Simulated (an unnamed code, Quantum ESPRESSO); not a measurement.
# Zr2CO2 MXene, 1 layer in a field-effect set-up, part 2 of 8

Aim: where the induced charge goes and how the bands change when Zr2CO2 MXene, 1 layer is doped by a gate.

Quantum ESPRESSO 7.5; plane-wave DFT, LDA, GBRV ultrasoft pseudopotentials; geometry by the unnamed code with PAW datasets.

So far: The starting structure; Geometry from the unnamed code.

## (3) Ground state: neutral sheet, no gate

The neutral sheet is the reference for densities and bands.

Level of this step: plane-wave DFT, LDA, GBRV ultrasoft pseudopotentials (Quantum ESPRESSO 7.5).

Contents of g0.in:

```
&control
  prefix = 'g0'
  outdir = './out'
  pseudo_dir = './pseudo'
  calculation = 'scf'
  tprnfor = .true.
  tefield = .true.
  dipfield = .true.
/
&system
  ibrav = 0
  nat = 5
  ntyp = 3
  ecutwfc = 40
  ecutrho = 200
  occupations = 'smearing'
  smearing = 'fd'
  degauss = 0.004
  edir = 3
  emaxpos = 0.20319
  eopreg = 0.01
  eamp = 0.0
  nbnd = 26
/
&electrons
  conv_thr = 1e-07
  mixing_beta = 0.4
  electron_maxstep = 120
  mixing_mode = 'local-TF'
/
ATOMIC_SPECIES
  O   15.9990  o_lda_v1.2.uspp.F.UPF
  Zr  91.2240  zr_lda_v1.uspp.F.UPF
  C   12.0110  c_lda_v1.2.uspp.F.UPF
CELL_PARAMETERS angstrom
  3.30646442790344 0.00000000000000 0.00000000000000
  -1.65323221395172 2.86348219127396 -0.00000000000000
  0.00000000000000 -0.00000000000000 26.95294679560000
ATOMIC_POSITIONS crystal
  O   0.333333333333 0.666666666667 0.414028247338
  Zr  0.666666666667 0.333333333333 0.448126982311
  C   -0.000000000000 -0.000000000000 0.499999872189
  Zr  0.333333333333 0.666666666667 0.551873119833
  O   0.666666666667 0.333333333333 0.585971778329
K_POINTS automatic
  12 12 1 0 0 0
```

Started as:

```sh
OMP_NUM_THREADS=1 mpirun -n 4 pw.x -nk 4 -in g0.in > g0.out
```

What it wrote:

```text
Program PWSCF v.7.5 starts
[citation notice left out]

     Parallel version (MPI & OpenMP), running on       4 processor cores
     Number of MPI processes:                 4
     Threads/MPI process:                     1

     MPI processes distributed on     1 nodes
[...]
Current dimensions of program PWSCF are:
     Max number of different atomic species (ntypx) = 10
     Max number of k-points (npk) =  40000
     Max angular momentum in pseudopotentials (lmaxx) =  4
     Presently no symmetry can be used with electric field

     K-points division:     npool     =       4
     Subspace diagonalization in iterative solution of the eigenvalue problem:
     a serial algorithm will be used

     G-vector sticks info
     --------------------
     sticks:   dense  smooth     PW     G-vecs:    dense   smooth      PW
     Sum         547     433    151                82111    59053   11501

     Using Slab Decomposition

     bravais-lattice index     =            0
     lattice parameter (alat)  =       6.2483  a.u.
     unit-cell volume          =    1722.1112 (a.u.)^3
     number of atoms/cell      =            5
     number of atomic types    =            3
     number of electrons       =        40.00
     number of Kohn-Sham states=           26
     kinetic-energy cutoff     =      40.0000  Ry
     charge density cutoff     =     200.0000  Ry
     scf convergence threshold =      1.0E-07
     mixing beta               =       0.4000
     number of iterations used =            8  local-TF  mixing
     Exchange-correlation= SLA  PZ   NOGX NOGC
                           (   1   1   0   0   0   0   0)

     celldm(1)=   6.248312  celldm(2)=   0.000000  celldm(3)=   0.000000
     celldm(4)=   0.000000  celldm(5)=   0.000000  celldm(6)=   0.000000

     crystal axes: (cart. coord. in units of alat)
               a(1) = (   1.000000   0.000000   0.000000 )
               a(2) = (  -0.500000   0.866025  -0.000000 )
               a(3) = (   0.000000  -0.000000   8.151591 )

     reciprocal axes: (cart. coord. in units 2 pi/alat)
               b(1) = (  1.000000  0.577350  0.000000 )
               b(2) = ( -0.000000  1.154701  0.000000 )
               b(3) = ( -0.000000  0.000000  0.122675 )

     PseudoPot. # 1 for O  read from file:
     ./pseudo/o_lda_v1.2.uspp.F.UPF
     Pseudo is Ultrasoft + core correction, Zval =  6.0
     Generated by new atomic code, or converted to UPF format
     Using radial grid of  737 points,  5 beta functions with:
                l(1) =   0
                l(2) =   0
                l(3) =   1
                l(4) =   1
                l(5) =   2
     Q(r) pseudized with  8 coefficients,  rinner =    0.900   0.900   0.900
                                                       0.900   0.900

     PseudoPot. # 2 for Zr read from file:
     ./pseudo/zr_lda_v1.uspp.F.UPF
     Pseudo is Ultrasoft + core correction, Zval = 12.0
     Generated by new atomic code, or converted to UPF format
     Using radial grid of  887 points,  6 beta functions with:
                l(1) =   0
                l(2) =   0
                l(3) =   1
                l(4) =   1
                l(5) =   2
                l(6) =   2
     Q(r) pseudized with  6 coefficients,  rinner =    1.200   1.200   1.200
                                                       1.200   1.200

     PseudoPot. # 3 for C  read from file:
     ./pseudo/c_lda_v1.2.uspp.F.UPF
     Pseudo is Ultrasoft + core correction, Zval =  4.0
     Generated by new atomic code, or converted to UPF format
     Using radial grid of  721 points,  4 beta functions with:
                l(1) =   0
                l(2) =   0
                l(3) =   1
                l(4) =   1
     Q(r) pseudized with  8 coefficients,  rinner =    1.100   1.100   1.100

     atomic species   valence    mass     pseudopotential
     O                 6.00    15.99900     O ( 1.00)
     Zr               12.00    91.22400     Zr( 1.00)
     C                 4.00    12.01100     C ( 1.00)

     No symmetry found

   Cartesian axes

     site n.     atom                  positions (alat units)
         1        O      tau(   1) = (  -0.0000000   0.5773503   3.3749891  )
         2        Zr     tau(   2) = (   0.5000000   0.2886751   3.6529480  )
         3        C      tau(   3) = (   0.0000000  -0.0000000   4.0757946  )
         4        Zr     tau(   4) = (  -0.0000000   0.5773503   4.4986441  )
         5        O      tau(   5) = (   0.5000000   0.2886751   4.7766025  )

     number of k points=    74  Fermi-Dirac smearing, width (Ry)=  0.0040
                       cart. coord. in units 2pi/alat
        k(    1) = (   0.0000000   0.0000000   0.0000000), wk =   0.0138889
        k(    2) = (   0.0000000   0.0962250   0.0000000), wk =   0.0277778
        k(    3) = (   0.0000000   0.1924501   0.0000000), wk =   0.0277778
        k(    4) = (   0.0000000   0.2886751   0.0000000), wk =   0.0277778
        k(    5) = (   0.0000000   0.3849002   0.0000000), wk =   0.0277778
        k(    6) = (   0.0000000   0.4811252   0.0000000), wk =   0.0277778
        k(    7) = (   0.0000000  -0.5773503   0.0000000), wk =   0.0138889
        k(    8) = (   0.0833333   0.0481125   0.0000000), wk =   0.0277778
        k(    9) = (   0.0833333   0.1443376   0.0000000), wk =   0.0277778
        k(   10) = (   0.0833333   0.2405626   0.0000000), wk =   0.0277778
[...]
k(   74) = (  -0.5000000  -0.8660254   0.0000000), wk =   0.0138889

     Dense  grid:    82111 G-vectors     FFT dimensions: (  30,  30, 240)

     Smooth grid:    59053 G-vectors     FFT dimensions: (  25,  25, 216)

     Initial potential from superposition of free atoms

     starting charge      39.9964, renormalised to      40.0000

     negative rho (up, down):  1.176E-01 0.000E+00

     Adding external electric field

     Computed dipole along edir(3) :
        Dipole                0.0000 Ry au,          0.0000 Debye
        Dipole field          0.0000 Ry au,

        Potential amp.       -0.0000 Ry
        Total length         50.4244 bohr

     Starting wfcs are   38 randomized atomic wfcs

     Self-consistent Calculation

     iteration #  1     ecut=    40.00 Ry     beta= 0.40
     Davidson diagonalization with overlap
     ethr =  1.00E-02,  avg # of iterations =  2.0

[...]
total energy              =    -275.23037003 Ry
     estimated scf accuracy    <       0.00358615 Ry

     iteration # 13     ecut=    40.00 Ry     beta= 0.40
[...]
negative rho (up, down):  1.282E-01 0.000E+00

[...]
Dipole               -0.1280 Ry au,         -0.3253 Debye
[...]
total energy              =    -275.23008677 Ry
     estimated scf accuracy    <       0.00438532 Ry

     iteration # 14     ecut=    40.00 Ry     beta= 0.40
[...]
negative rho (up, down):  1.315E-01 0.000E+00

[...]
Dipole               -0.0677 Ry au,         -0.1721 Debye
[...]
total energy              =    -275.23057605 Ry
     estimated scf accuracy    <       0.00122890 Ry

[...]
iteration # 17     ecut=    40.00 Ry     beta= 0.40
[...]
negative rho (up, down):  1.297E-01 0.000E+00

[...]
Dipole               -0.0146 Ry au,         -0.0372 Debye
[...]
total energy              =    -275.23047142 Ry
     estimated scf accuracy    <       0.00008261 Ry

     iteration # 18     ecut=    40.00 Ry     beta= 0.40
[...]
negative rho (up, down):  1.273E-01 0.000E+00

[...]
Dipole               -0.0003 Ry au,         -0.0006 Debye
[...]
total energy              =    -275.23042952 Ry
     estimated scf accuracy    <       0.00005754 Ry

     iteration # 19     ecut=    40.00 Ry     beta= 0.40
[...]
negative rho (up, down):  1.266E-01 0.000E+00

[...]
Dipole                0.0036 Ry au,          0.0091 Debye
[...]
total energy              =    -275.23042478 Ry
     estimated scf accuracy    <       0.00002663 Ry

     iteration # 20     ecut=    40.00 Ry     beta= 0.40
[...]
negative rho (up, down):  1.254E-01 0.000E+00

[...]
Dipole                0.0034 Ry au,          0.0086 Debye
[...]
total energy              =    -275.23041651 Ry
     estimated scf accuracy    <       0.00001407 Ry

     iteration # 21     ecut=    40.00 Ry     beta= 0.40
[...]
negative rho (up, down):  1.253E-01 0.000E+00

[...]
Dipole                0.0024 Ry au,          0.0061 Debye
[...]
total energy              =    -275.23041633 Ry
     estimated scf accuracy    <       0.00000259 Ry

     iteration # 22     ecut=    40.00 Ry     beta= 0.40
[...]
negative rho (up, down):  1.252E-01 0.000E+00

[...]
Dipole               -0.0010 Ry au,         -0.0025 Debye
[...]
total energy              =    -275.23041520 Ry
     estimated scf accuracy    <       0.00000145 Ry

     iteration # 23     ecut=    40.00 Ry     beta= 0.40
[...]
negative rho (up, down):  1.252E-01 0.000E+00

[...]
Dipole               -0.0009 Ry au,         -0.0022 Debye
[...]
total energy              =    -275.23041548 Ry
     estimated scf accuracy    <       0.00000010 Ry

     iteration # 24     ecut=    40.00 Ry     beta= 0.40
[...]
negative rho (up, down):  1.253E-01 0.000E+00

[...]
Dipole               -0.0000 Ry au,         -0.0001 Debye
[...]
End of self-consistent calculation

          k = 0.0000 0.0000 0.0000 (  7375 PWs)   bands (ev):

   -49.7977 -49.7583 -28.2153 -27.8724 -27.6115 -27.6115 -27.5813 -27.5813
   -19.0041 -18.9160 -10.6076  -6.3736  -6.1054  -6.1054  -5.7884  -5.7884
    -5.3377  -2.3550  -1.1584  -1.1584   0.6098   0.6098   1.0758   2.0117
     2.0117   3.0463

          k = 0.0000 0.0962 0.0000 (  7377 PWs)   bands (ev):

   -49.7918 -49.7535 -28.1974 -27.8855 -27.6580 -27.6442 -27.6255 -27.5899
   -18.9574 -18.8817 -10.6183  -6.3429  -6.0714  -6.0372  -5.8370  -5.7385
    -5.2257  -2.2266  -1.7039  -1.4226   0.6151   0.9357   1.1567   2.0511
     2.1902   2.9323

          k = 0.0000 0.1925 0.0000 (  7369 PWs)   bands (ev):

   -49.7754 -49.7405 -28.1471 -27.9662 -27.8243 -27.7226 -27.6622 -27.6149
   -18.8438 -18.7977 -10.6117  -6.3542  -5.9567  -5.8582  -5.7871  -5.6104
    -4.9889  -2.6957  -2.0575  -1.8577   0.3049   1.4618   1.5763   2.3029
     2.4419   2.8326

          k = 0.0000 0.2887 0.0000 (  7357 PWs)   bands (ev):

   -49.7525 -49.7230 -28.1480 -28.0782 -28.0446 -27.7430 -27.7099 -27.6505
   -18.7199 -18.7048 -10.5163  -6.4230  -5.8488  -5.6405  -5.4720  -5.4556
    -4.9030  -3.4115  -2.2208  -2.1588   0.0806   1.8497   1.9337   2.6617
     2.8283   2.8313

          k = 0.0000 0.3849 0.0000 (  7375 PWs)   bands (ev):

   -49.7289 -49.7061 -28.3475 -28.2606 -27.9919 -27.7562 -27.7443 -27.6869
   -18.6402 -18.6248 -10.3071  -6.4570  -5.9792  -5.4819  -5.3127  -5.1153
    -4.9332  -3.6375  -2.4868  -2.2549  -0.0796   2.0243   2.2845   2.7692
     2.8922   3.2585

          k = 0.0000 0.4811 0.0000 (  7381 PWs)   bands (ev):

   -49.7106 -49.6944 -28.4935 -28.4071 -27.9230 -27.7893 -27.7497 -27.7136
   -18.6071 -18.5745 -10.0546  -6.6582  -6.1707  -5.4222  -5.2049  -4.8664
    -4.7144  -3.8291  -2.5270  -2.2158  -0.2064   1.9525   2.7648   2.7903
     2.9394   3.4119

[...]
the Fermi energy is    -0.7349 ev

!    total energy              =    -275.23041548 Ry
     estimated scf accuracy    <       0.00000003 Ry
     smearing contrib. (-TS)   =      -0.00000092 Ry
     internal energy E=F+TS    =    -275.23041456 Ry

     The total energy is F=E-TS. E is the sum of the following terms:
     one-electron contribution =   -3098.76576088 Ry
     hartree contribution      =    1550.88342824 Ry
     xc contribution           =     -53.39609957 Ry
     ewald contribution        =    1326.04801765 Ry
     electric field correction =       0.00000000 Ry

     convergence has been achieved in  24 iterations

     negative rho (up, down):  1.253E-01 0.000E+00

     Forces acting on atoms (cartesian axes, Ry/au):

     atom    1 type  1   force =     0.00000003    0.00000003    0.02347108
     atom    2 type  2   force =    -0.00000013   -0.00000010   -0.00190166
     atom    3 type  3   force =     0.00000004    0.00000004    0.00000260
     atom    4 type  2   force =     0.00000002    0.00000002    0.00191062
     atom    5 type  1   force =     0.00000005    0.00000002   -0.02348264

     Total force =     0.033311     Total SCF correction =     0.000455

[...]
=------------------------------------------------------------------------------=
   JOB DONE.
=------------------------------------------------------------------------------=
[key lines of the parts left out:]
Dipole field         -0.0000 Ry au,
```

Numbers from this step:

- free energy: -3744.7006 eV
- Fermi energy: -0.7349 eV
- dipole along the normal: -2.08e-5 e·Å
- valence top, on the run's zero: -1.158 eV
- conduction bottom, on the run's zero: -0.2539 eV
- gap by band count: 0.9045 eV

The run needed 24 iterations to bring the estimated error under 1e-07 Ry.

## (4) Valence density

plot_num = 0 writes the valence density.

Contents of g0.rho.in:

```
&inputpp
  prefix = 'g0'
  outdir = './out'
  filplot = 'g0.rho.dat'
  plot_num = 0
/
```

Started as:

```sh
OMP_NUM_THREADS=1 mpirun -n 4 pp.x -in g0.rho.in > g0.rho.out
```

What it wrote:

```text
[banner, memory and clock lines left out]
Program POST-PROC v.7.5 starts

          URL

     ./out/g0.save/

     IMPORTANT: XC functional enforced from input :
     Exchange-correlation= PZ
                           (   1   1   0   0   0   0   0)
     Any further DFT definition will be discarded
     Please, verify this is what you really want

     negative rho (up, down):  1.253E-01 0.000E+00

     Adding external electric field

     Computed dipole along edir(3) :
        Dipole               -0.0000 Ry au,         -0.0001 Debye
        Dipole field         -0.0000 Ry au,

        Potential amp.        0.0000 Ry
        Total length         50.4244 bohr

     Calling punch_plot, plot_num =   0
     Writing data to file  g0.rho.dat
     Message from routine chdens:
     namelist plot not found or invalid, exiting
```

Numbers from this step:

* electrons by integration: 40.00 e

Mean over planes. Valence density, planar mean against z:

```
z (Å)  valence density, planar mean (e/Å³)
    8                               3.1e-5
    9                               9.0e-4
   10                               0.0293
   11                                0.743
   12                                0.887
   13                                0.432
   14                                0.434
   15                                0.913
   16                                0.686
   17                               0.0251
   18                               7.7e-4
   19                               2.6e-5
```

Valence density in the ca plane at fractional y = 0.333, with atoms of Zr and O within 0.2 Å of it. It is the smooth field of the valence electrons, not physical close to the nuclei.

Ten steps, logarithmic in the rise over the least value, from '0' (0.0 e/Å³) to '9' (6.3 e/Å³), each cell a mean:
```
00000000000000001235665333333455421000000000
00000000000000001258887432224688631000000000
00000000000000001268478522224799841000000000
00000000000000001268788522224799741000000000
00000000000000001246876432223566531000000000
00000000000000001234444333334443210000000000
00000000000000012343333444445432100000000000
00000000000000012343333444445432100000000000
00000000000000012333333344344433210000000000
```
Columns run along c (16.0 Å, from fractional 0.18 to 0.77 of the cell), rows up along a (3.3 Å). Atoms in or near the plane, at fractional coordinates: Zr at (0.45, 0.67), O at (0.59, 0.67).

## (5) Electrostatic potential

The neutral sheet's potential is written as the reference.

Contents of g0.pot.in:

```
&inputpp
  prefix = 'g0'
  outdir = './out'
  filplot = 'g0.pot.dat'
  plot_num = 11
/
```

Started as:

```sh
OMP_NUM_THREADS=1 mpirun -n 4 pp.x -in g0.pot.in > g0.pot.out
```

(Part 2 of 8 ends here.)

[Logs are printed without paths, hosts, clocks, repeated set-up lines and the standing remarks that a program may print on its own settings, such as how far it seeks lower states.]

[Hosts, paths, dates, database ids (printed as entryN), source tags and the programs' standing remarks are cut or masked in the printed files.]

[Maps of the electrostatic potential energy from the unnamed code leave out the sawtooth potential of an applied field or a dipole correction, so their vacuum need not be flat; planar profiles and work functions include it.]
